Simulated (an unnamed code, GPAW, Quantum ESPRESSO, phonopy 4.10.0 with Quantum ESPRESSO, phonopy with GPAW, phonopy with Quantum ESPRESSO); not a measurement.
**Li3SI (Pm-3m): zone-centre modes from displaced atoms**

Is this structure of Li3SI (Pm-3m) stable at the zone centre?

Calculated with Quantum ESPRESSO 7.5; DFT LDA, plane waves, GBRV ultrasoft pseudopotentials (first level).

The structure was built from a prototype and need not be the compound's stable phase.

## Step 1: The structure

Symmetry: Pm-3m, No. 221, cubic system. The conventional cell has a = 5.304 Å, b = 5.304 Å, c = 5.304 Å, α = 90.00°, β = 90.00°, γ = 90.00°. I has 12 Li at 3.75 Å nearest. Nearest to S lie 6 Li at 2.65 Å. Nearest to Li lie 2 S at 2.65 Å. Farther neighbours and most contacts between anions are not listed.

## Step 2: A first look

A cheap run with smearing and empty bands tells whether the crystal has a gap, which sets the smearing width and the k meshes later on.

This step: DFT LDA, scalar-relativistic, plane waves, PAW (unnamed code).

input.yaml reads:

```yaml
crystal:
  lattice:
    - [5.304, 0.0, 0.0]
    - [0.0, 5.304, 0.0]
    - [0.0, 0.0, 5.304]
  atoms:
    - { symbol: I, position: [0.0, 0.0, 0.0] }
    - { symbol: S, position: [0.5, 0.5, 0.5] }
    - { symbol: Li, position: [0.5, 0.5, 0.0] }
    - { symbol: Li, position: [0.5, 0.0, 0.5] }
    - { symbol: Li, position: [0.0, 0.5, 0.5] }
kpoints:
  mp_grid: { grid: [4, 4, 4] }
hamiltonian:
  xc: lda
scf:
  occupations: { method: gaussian, width: 0.1 }
output:
  forces: true
  stress: true
  eigenvalues: true
```

On the command line:

```bash
> dft run input.yaml --threads 2 --pin off --max-ram 5120MiB --backend cpu --events-out ev --progress --plain --runs-dir out
```

Numbers of over 12 decimals in the logs are rounded to 6 here.

The program printed:

```text
Engine: dft, aarch64-unknown-linux-gnu
Pseudopotentials: kind: paw
Pseudopotential: I, paw, valence charge 17, recommended cutoff 420 eV (normal), I.paw
Pseudopotential: S, paw, valence charge 6, recommended cutoff 420 eV (normal), S.paw
Pseudopotential: Li, paw, valence charge 3, recommended cutoff 420 eV (normal), Li.paw
Functional definition: SPW92
  exchange = slater_x
  correlation = pw_c
Crystal: 5 atoms, lattice volume = 149.214 Å³
Basis set: ecut = 420 eV, 2945 PW (Γ)
Bands: 21, of which v1, the nominal top of the filled ones, is band 16 counted from 1 (15 counted from 0)
Symmetry: 48 space group operations
Space group: Pm-3m (ITA 221), of the structure as read, at distance tolerance 5.3e-5 Å
k-points: 10 of 64
Non-local potential: I, projectors of the file, l = 0: 2, l = 1: 2, l = 2: 2, l = 3: 2
Non-local potential: S, projectors of the file, l = 0: 2, l = 1: 2, l = 2: 2
[...]
Σ components = -8835.373009   (vs F -8835.373009, Δ=0.00e0)
--- Forces (eV/Å), atoms counted from 1 ---
  atom   1  I     -0.00000000     0.00000000     0.00000000
  atom   2  S      0.00000000    -0.00000000     0.00000000
  atom   3  Li     0.00000000    -0.00000000    -0.00000000
  atom   4  Li     0.00000000    -0.00000000    -0.00000000
  atom   5  Li     0.00000000    -0.00000000     0.00000000
  max |Σ_I F_I| component: 2.96e-29 eV/Å
--- Stress (GPa, compression-positive) ---
       -5.705652       0.000000       0.000000
        0.000000      -5.705652       0.000000
        0.000000       0.000000      -5.705652
  P = ⅓ Tr σ = -5.7057 GPa (-57.057 kbar)
--- Band table (eV; the first three rows and the last of 10) ---
  k-point 0: bands = [... 12 lower, -0.8250, 0.2996, 0.2996, 0.2996, 2.9913, 5.0501, 5.0501, 8.2271]
  k-point 1: bands = [... 12 lower, -0.6631, -0.1247, 0.1424, 0.1424, 3.8120, 5.2143, 5.6365, 7.0339]
  k-point 2: bands = [... 12 lower, -0.2959, -0.2959, -0.2237, -0.2237, 4.9842, 5.4652, 5.6402, 6.7285]
  k-point 9: bands = [... 12 lower, -0.8610, -0.2569, -0.2569, -0.2569, 5.9721, 5.9721, 5.9721, 6.5181]
[key lines of the parts left out:]
SCF converged after 6 iterations
Free energy (F): -8835.373009 eV
Fermi energy:    1.723175 eV
```

The job ended after 1.1 s (2 threads of Arm Neoverse V1, shared host; peak memory 0.35 GiB; 2 s of CPU time).

Numbers from this step:

```yaml
pressure: -5.706 GPa
gap_on_the_k_mesh: 2.543 eV
volume_per_atom: 29.84 Å³
```

A gap of 2.5 eV opens on this mesh, so the crystal is taken as an insulator; the start stands at -5.7 GPa.

## Step 3: The level's own cell, Quantum ESPRESSO LDA

A level has its own equilibrium cell, which is sought here. Plane waves with GBRV ultrasoft potentials: the basis doesn't move with the atoms and converges with the cutoff.

This step: DFT LDA, plane waves, GBRV ultrasoft pseudopotentials (Quantum ESPRESSO 7.5).

relax.py reads:

```python
import os
import numpy as np
from ase.io import read, write
from ase.calculators.espresso import Espresso, EspressoProfile
from ase.constraints import FixSymmetry
from ase.optimize import BFGS
from ase.filters import FrechetCellFilter

def calculator(label):
    return Espresso(profile=EspressoProfile(command='mpirun -n 2 pw.x -nk 2', pseudo_dir=os.path.abspath('pseudo')), directory=label,
                    pseudopotentials={'I': 'I.upf', 'S': 'S.upf', 'Li': 'Li.upf'}, kpts=(4, 4, 4),
                    input_data=dict(ecutwfc=45.0, ecutrho=270.0, occupations='smearing', smearing='gaussian', degauss=0.002, conv_thr=1e-10,
                                    mixing_beta=0.7, electron_maxstep=200, tprnfor=True, tstress=True))

atoms = read('POSCAR')
atoms.set_constraint(FixSymmetry(atoms, symprec=1e-3))
atoms.calc = calculator('relax')
opt = BFGS(FrechetCellFilter(atoms), trajectory='relax.traj')
if not opt.run(fmax=0.002, steps=80):
    raise RuntimeError('relaxation not converged')
print('cell', atoms.cell.cellpar().round(4), 'volume per atom', round(atoms.get_volume() / len(atoms), 4))
```

POSCAR reads:

```
I  S  Li
 1.0000000000000000
     5.3040000000000003    0.0000000000000000    0.0000000000000000
     0.0000000000000000    5.3040000000000003    0.0000000000000000
     0.0000000000000000    0.0000000000000000    5.3040000000000003
 I   S   Li 
   1   1   3
Direct
  0.0000000000000000  0.0000000000000000  0.0000000000000000
  0.5000000000000000  0.5000000000000000  0.5000000000000000
  0.5000000000000000  0.5000000000000000  0.0000000000000000
  0.5000000000000000  0.0000000000000000  0.5000000000000000
  0.0000000000000000  0.5000000000000000  0.5000000000000000
```

On the command line:

```bash
> python relax.py
```

The program printed:

```text
[clock times left out]
Step          Energy          fmax
BFGS:    0    -1796.497390        1.065385
BFGS:    1    -1796.545703        1.052224
BFGS:    2    -1797.117277        0.845078
BFGS:    3    -1797.543073        0.564087
BFGS:    4    -1797.773961        0.192535
BFGS:    5    -1797.797648        0.041903
BFGS:    6    -1797.798783        0.002286
BFGS:    7    -1797.798786        0.000036
cell [ 4.6099  4.6099  4.6099 90.     90.     90.    ] volume per atom 19.593
```

Step by step:

| step | energy less that of the first step (eV) | volume (Å³) |
| --- | --- | --- |
| 1 | 0.0000 | 149.21 |
| 2 | -0.0483 | 147.86 |
| 3 | -0.6199 | 131.14 |
| 4 | -1.0457 | 116.31 |
| 5 | -1.2766 | 103.16 |
| 6 | -1.3003 | 96.94 |
| 7 | -1.3014 | 98.02 |
| 8 | -1.3014 | 97.96 |

| cell as run | before | after | change |
| --- | --- | --- | --- |
| a (Å) | 5.304 | 4.610 | -13.1 % |
| b (Å) | 5.304 | 4.610 | -13.1 % |
| c (Å) | 5.304 | 4.610 | -13.1 % |
| volume (Å³/atom) | 29.84 | 19.59 | -34.3 % |

Final coordinates:

```xyz
5
Lattice="4.6099 0.0000 0.0000 0.0000 4.6099 0.0000 0.0000 0.0000 4.6099" Properties=species:S:1:pos:R:3 pbc="T T T"
I     0.0000    0.0000    0.0000
S     2.3049    2.3049    2.3049
Li    2.3049    2.3049    0.0000
Li    2.3049    0.0000    2.3049
Li    0.0000    2.3049    2.3049
```

Worked out from the results:

```yaml
volume_per_atom: 19.59 Å³
```

The free energy falls by 260.3 meV an atom, and the optimiser's largest gradient, the cell's included, ends at 3.6e-5 eV/Å.

## Step 4: Displaced cells, Quantum ESPRESSO LDA (own cell)

At the zone centre all cells move alike, so single atoms of the unit cell are moved, by 0.03 Å along the few directions that symmetry leaves unlike.

forces.py reads:

```python
import os
import numpy as np
from ase.io import read, write
from ase.calculators.espresso import Espresso, EspressoProfile
from glob import glob

def calculator(label):
    return Espresso(profile=EspressoProfile(command='mpirun -n 2 pw.x -nk 2', pseudo_dir=os.path.abspath('pseudo')), directory=label,
                    pseudopotentials={'I': 'I.upf', 'S': 'S.upf', 'Li': 'Li.upf'}, kpts=(4, 4, 4),
                    input_data=dict(ecutwfc=45.0, ecutrho=270.0, occupations='smearing', smearing='gaussian', degauss=0.002, conv_thr=1e-10,
                                    mixing_beta=0.7, electron_maxstep=200, tprnfor=True, tstress=False))

forces = []
for name in sorted(glob('POSCAR-*')):
    atoms = read(name, format='vasp')
    atoms.calc = calculator(name.replace('POSCAR', 'disp'))
    forces.append(atoms.get_forces())
    print(name, 'energy', round(atoms.get_potential_energy(), 6), 'eV  largest force', round(float(abs(forces[-1]).max()), 5), 'eV/A', flush=True)
np.save('forces.npy', np.array(forces))
```

POSCAR reads:

```
I  S  Li
 1.0000000000000000
     4.6098843000000018    0.0000000000000000    0.0000000000000000
     0.0000000000000000    4.6098843000000018    0.0000000000000000
     0.0000000000000000    0.0000000000000000    4.6098843000000018
 I   S   Li 
   1   1   3
Direct
  0.0000000000000000  0.0000000000000000  0.0000000000000000
  0.5000000000000000  0.5000000000000000  0.5000000000000000
  0.5000000000000000  0.5000000000000000  0.0000000000000000
  0.5000000000000000  0.0000000000000000  0.5000000000000000
  0.0000000000000000  0.5000000000000000  0.5000000000000000
```

displace.py reads:

```python
import phonopy
from phonopy.interface.calculator import read_crystal_structure, write_supercells_with_displacements

cell, info = read_crystal_structure('POSCAR', interface_mode='vasp')
ph = phonopy.Phonopy(cell, supercell_matrix=[1, 1, 1], primitive_matrix='P')
ph.generate_displacements(distance=0.03)
write_supercells_with_displacements('vasp', ph.supercell, ph.supercells_with_displacements)
ph.save('phonopy_disp.yaml')
print(len(ph.supercells_with_displacements), 'displaced supercells of', len(ph.supercell), 'atoms')
```

On the command line:

```bash
> python displace.py
> python forces.py
```

The program printed:

```text
POSCAR-001 energy -1797.798398 eV  largest force 0.04106 eV/A
POSCAR-002 energy -1797.795809 eV  largest force 0.20113 eV/A
POSCAR-003 energy -1797.797446 eV  largest force 0.1265 eV/A
```

The largest force components lie between 0.041 and 0.20 eV/Å.

## Step 5: Force constants by phonopy, Quantum ESPRESSO LDA (own cell)

Forces over shifts give the constants, symmetry fills in the rest, and the drift of the forces is removed so that the acoustic modes vanish at Γ.

phonons.py reads:

```python
import numpy as np
import phonopy

ph = phonopy.load('phonopy_disp.yaml', produce_fc=False, is_nac=False)
f = np.load('forces.npy')
ph.forces = f - f.mean(axis=1, keepdims=True)
ph.produce_force_constants()
ph.symmetrize_force_constants()
ph.run_qpoints([[0, 0, 0]])
print('THz', np.round(ph.qpoints.frequencies[0], 3))
ph.set_irreps([0, 0, 0], degeneracy_tolerance=0.05)
ph.show_irreps()
```

On the command line:

```bash
> python phonons.py
```

The program printed:

```text
THz [-1.557 -1.557 -1.557 -1.176 -1.176 -1.176 -0.    -0.     0.     4.067
  4.067  4.067 15.793 15.793 15.793]

-------------------------------
  Irreducible representations
-------------------------------
q-point: [0. 0. 0.]
Point group: m-3m
Point group at q-point: m-3m

Original rotation matrices:

     1         2         3         4         5         6
 --------  --------  --------  --------  --------  --------
  1  0  0  -1  0  0   0 -1  0   0  1  0  -1  0  0   1  0  0
  0  1  0   0 -1  0   1  0  0  -1  0  0   0 -1  0   0  1  0
  0  0  1   0  0 -1   0  0  1   0  0 -1   0  0  1   0  0 -1

     7         8         9        10        11        12
 --------  --------  --------  --------  --------  --------
  0  1  0   0 -1  0   1  0  0  -1  0  0   0 -1  0   0  1  0
 -1  0  0   1  0  0   0 -1  0   0  1  0  -1  0  0   1  0  0
  0  0  1   0  0 -1   0  0 -1   0  0  1   0  0 -1   0  0  1

    13        14        15        16        17        18
 --------  --------  --------  --------  --------  --------
 -1  0  0   1  0  0   0  1  0   0 -1  0   0  0  1   0  0 -1
  0  1  0   0 -1  0   1  0  0  -1  0  0   1  0  0  -1  0  0
  0  0 -1   0  0  1   0  0 -1   0  0  1   0  1  0   0 -1  0

    19        20        21        22        23        24
 --------  --------  --------  --------  --------  --------
  0  0  1   0  0 -1   0  0  1   0  0 -1   0  0  1   0  0 -1
  0 -1  0   0  1  0  -1  0  0   1  0  0   0  1  0   0 -1  0
  1  0  0  -1  0  0   0 -1  0   0  1  0  -1  0  0   1  0  0

    25        26        27        28        29        30
 --------  --------  --------  --------  --------  --------
  0  0 -1   0  0  1   0  0 -1   0  0  1   0  0 -1   0  0  1
  1  0  0  -1  0  0   0 -1  0   0  1  0  -1  0  0   1  0  0
  0 -1  0   0  1  0  -1  0  0   1  0  0   0  1  0   0 -1  0

    31        32        33        34        35        36
 --------  --------  --------  --------  --------  --------
  0  0 -1   0  0  1   0  1  0   0 -1  0   1  0  0  -1  0  0
[...]
37        38        39        40        41        42
 --------  --------  --------  --------  --------  --------
[...]
43        44        45        46        47        48
 --------  --------  --------  --------  --------  --------
[...]
Transformation matrix:

 1.000  0.000  0.000
 0.000  1.000  0.000
 0.000  0.000  1.000

Rotation matrices after transformation matrix:

     E         i        C4        S4       C4^2       sgh
 --------  --------  --------  --------  --------  --------
[...]
C4        S4       C4^2       sgh       C2        sgd
 --------  --------  --------  --------  --------  --------
[...]
C4^2       sgh       C2        sgd       C3        S6
 --------  --------  --------  --------  --------  --------
[...]
C2        sgd       C3        S6        C4        S4
 --------  --------  --------  --------  --------  --------
[...]
C3        S6        C2        sgd       C3        S6
 --------  --------  --------  --------  --------  --------
[...]
C4        S4        C3        S6        C4        S4
 --------  --------  --------  --------  --------  --------
[...]
0  1  0   0 -1  0   0  0  1   0  0 -1   0  0  1   0  0 -1
  1  0  0  -1  0  0   1  0  0  -1  0  0   0 -1  0   0  1  0

    C3        S6        C2        sgd       C3        S6
 --------  --------  --------  --------  --------  --------
  0 -1  0   0  1  0  -1  0  0   1  0  0   0 -1  0   0  1  0
  0  0  1   0  0 -1   0  0  1   0  0 -1   0  0 -1   0  0  1
 -1  0  0   1  0  0   0  1  0   0 -1  0   1  0  0  -1  0  0

    C2        sgd       C3        S6        C4        S4
 --------  --------  --------  --------  --------  --------
 -1  0  0   1  0  0   0  1  0   0 -1  0   1  0  0  -1  0  0
  0  0 -1   0  0  1   0  0 -1   0  0  1   0  0 -1   0  0  1
  0 -1  0   0  1  0  -1  0  0   1  0  0   0  1  0   0 -1  0

Character table:

  1 (  -1.557): T2u
    ( 3,   0.0) ( 3, 180.0) ( 1, 180.0) ( 1,   0.0) ( 1, 180.0) ( 1,   0.0)
    ( 1, 180.0) ( 1,   0.0) ( 1, 180.0) ( 1,   0.0) ( 1,   0.0) ( 1, 180.0)
    ( 1, 180.0) ( 1,   0.0) ( 1,   0.0) ( 1, 180.0) ( 0,   0.0) ( 0,   0.0)
    ( 1,   0.0) ( 1, 180.0) ( 0,   0.0) ( 0,   0.0) ( 1, 180.0) ( 1,   0.0)
    ( 0,   0.0) ( 0,   0.0) ( 1,   0.0) ( 1, 180.0) ( 0,   0.0) ( 0,   0.0)
    ( 1, 180.0) ( 1,   0.0) ( 0,   0.0) ( 0,   0.0) ( 1, 180.0) ( 1,   0.0)
    ( 0,   0.0) ( 0,   0.0) ( 1,   0.0) ( 1, 180.0) ( 0,   0.0) ( 0,   0.0)
    ( 1,   0.0) ( 1, 180.0) ( 0,   0.0) ( 0,   0.0) ( 1, 180.0) ( 1,   0.0)

  4 (  -1.176): T1u
    ( 3,   0.0) ( 3, 180.0) ( 1,   0.0) ( 1, 180.0) ( 1, 180.0) ( 1,   0.0)
    ( 1,   0.0) ( 1, 180.0) ( 1, 180.0) ( 1,   0.0) ( 1, 180.0) ( 1,   0.0)
    ( 1, 180.0) ( 1,   0.0) ( 1, 180.0) ( 1,   0.0) ( 0,   0.0) ( 0,   0.0)
    ( 1, 180.0) ( 1,   0.0) ( 0,   0.0) ( 0,   0.0) ( 1,   0.0) ( 1, 180.0)
    ( 0,   0.0) ( 0,   0.0) ( 1, 180.0) ( 1,   0.0) ( 0,   0.0) ( 0,   0.0)
    ( 1,   0.0) ( 1, 180.0) ( 0,   0.0) ( 0,   0.0) ( 1,   0.0) ( 1, 180.0)
    ( 0,   0.0) ( 0,   0.0) ( 1, 180.0) ( 1,   0.0) ( 0,   0.0) ( 0,   0.0)
    ( 1, 180.0) ( 1,   0.0) ( 0,   0.0) ( 0,   0.0) ( 1,   0.0) ( 1, 180.0)

  7 (  -0.000): T1u
[...]
10 (   4.067): T1u
[...]
13 (  15.793): T1u
    ( 3,   0.0) ( 3, 180.0) ( 1,   0.0) ( 1, 180.0) ( 1, 180.0) ( 1,   0.0)
    ( 1,   0.0) ( 1, 180.0) ( 1, 180.0) ( 1,   0.0) ( 1, 180.0) ( 1,   0.0)
    ( 1, 180.0) ( 1,   0.0) ( 1, 180.0) ( 1,   0.0) ( 0,   0.0) ( 0,   0.0)
    ( 1, 180.0) ( 1,   0.0) ( 0,   0.0) ( 0,   0.0) ( 1,   0.0) ( 1, 180.0)
    ( 0,   0.0) ( 0,   0.0) ( 1, 180.0) ( 1,   0.0) ( 0,   0.0) ( 0,   0.0)
    ( 1,   0.0) ( 1, 180.0) ( 0,   0.0) ( 0,   0.0) ( 1,   0.0) ( 1, 180.0)
    ( 0,   0.0) ( 0,   0.0) ( 1, 180.0) ( 1,   0.0) ( 0,   0.0) ( 0,   0.0)
    ( 1, 180.0) ( 1,   0.0) ( 0,   0.0) ( 0,   0.0) ( 1,   0.0) ( 1, 180.0)
```

Worked out from the results:

```yaml
highest_optical_zone_centre_mode_no_lo_to_term: 526.8 cm⁻¹
lowest_optical_zone_centre_mode: -51.95 cm⁻¹
```

No LO-TO term; unit eigenvectors of the mass-weighted matrix. The modes at Γ (shares of kinetic energy by element, %) (negative means imaginary):

| mode | frequency (cm⁻¹) | symmetry | I % | S % | Li % |
| --- | --- | --- | --- | --- | --- |
| 1 | -52.0 | T2u | 0 | 0 | 100 |
| 2 | -52.0 | T2u | 0 | 0 | 100 |
| 3 | -52.0 | T2u | 0 | 0 | 100 |
| 4 | -39.2 | T1u | 16 | 3 | 81 |
| 5 | -39.2 | T1u | 16 | 3 | 81 |
| 6 | -39.2 | T1u | 16 | 3 | 81 |
| 7 | 0.0 | T1u | 71 | 18 | 12 |
| 8 | 0.0 | T1u | 71 | 18 | 12 |
| 9 | 0.0 | T1u | 71 | 18 | 12 |
| 10 | 135.7 | T1u | 13 | 63 | 24 |
| 11 | 135.7 | T1u | 13 | 63 | 24 |
| 12 | 135.7 | T1u | 13 | 63 | 24 |
| 13 | 526.8 | T1u | 0 | 16 | 84 |
| 14 | 526.8 | T1u | 0 | 16 | 84 |
| 15 | 526.8 | T1u | 0 | 16 | 84 |

Displacements in mode 2 (-52.0 cm⁻¹), the largest set to 1:
```
I1   0.00  0.00  0.00
S2   0.00  0.00  0.00
Li3 -0.10 -0.22  0.00
Li4  0.10  0.00 -1.00
Li5  0.00  0.22  1.00
```

Displacements in mode 13 (526.8 cm⁻¹), the largest set to 1:
```
I1   0.00  0.00  0.00
S2   0.00  0.05 -0.21
Li3  0.00  0.01  1.00
Li4  0.00 -0.22 -0.04
Li5  0.00  0.01 -0.04
```

The lowest optical mode at Γ is imaginary, 52i cm⁻¹.

## Step 6: What came out

| Quantity | Value |
| --- | --- |
| space group after relaxation | Pm-3m |
| highest optical zone-centre mode (no LO-TO term) (first level) | 526.8 cm⁻¹ |

In words: With Quantum ESPRESSO LDA the optical modes of Li3SI at the zone centre run from 52i to 527 cm⁻¹, so the structure is a saddle point at this level. Without the LO-TO term the highest polar mode is the transverse one. Run on this crystal but set aside and not shown: GPAW LDA (its cell was relaxed at a cutoff where Pulay stress shrinks it; it missed the first level by 0.54 % in the root mean square); CP2K LDA DZVP-MOLOPT-SR-GTH (Gaussian sets with semicore s-block shells gave wrong forces in tests; it missed the first level by 11 % in the root mean square). No LO-TO term was added to the displaced-cell results, so polar modes near Γ lack their splitting. These are harmonic frequencies at zero temperature: anharmonic shifts and linewidths and thermal expansion are left out. Spin-orbit coupling is left out, which can matter for the heavy elements here. The structure is a hypothetical one, built on a prototype.

[Host names and launcher messages were left out of these logs when they were recorded.]

[Logs are printed without paths, hosts, clocks, repeated set-up lines and the standing remarks that a program may print on its own settings, such as how far it seeks lower states.]

[Hosts, paths, dates, database ids (printed as entryN), source tags and the programs' standing remarks are cut or masked in the printed files.]
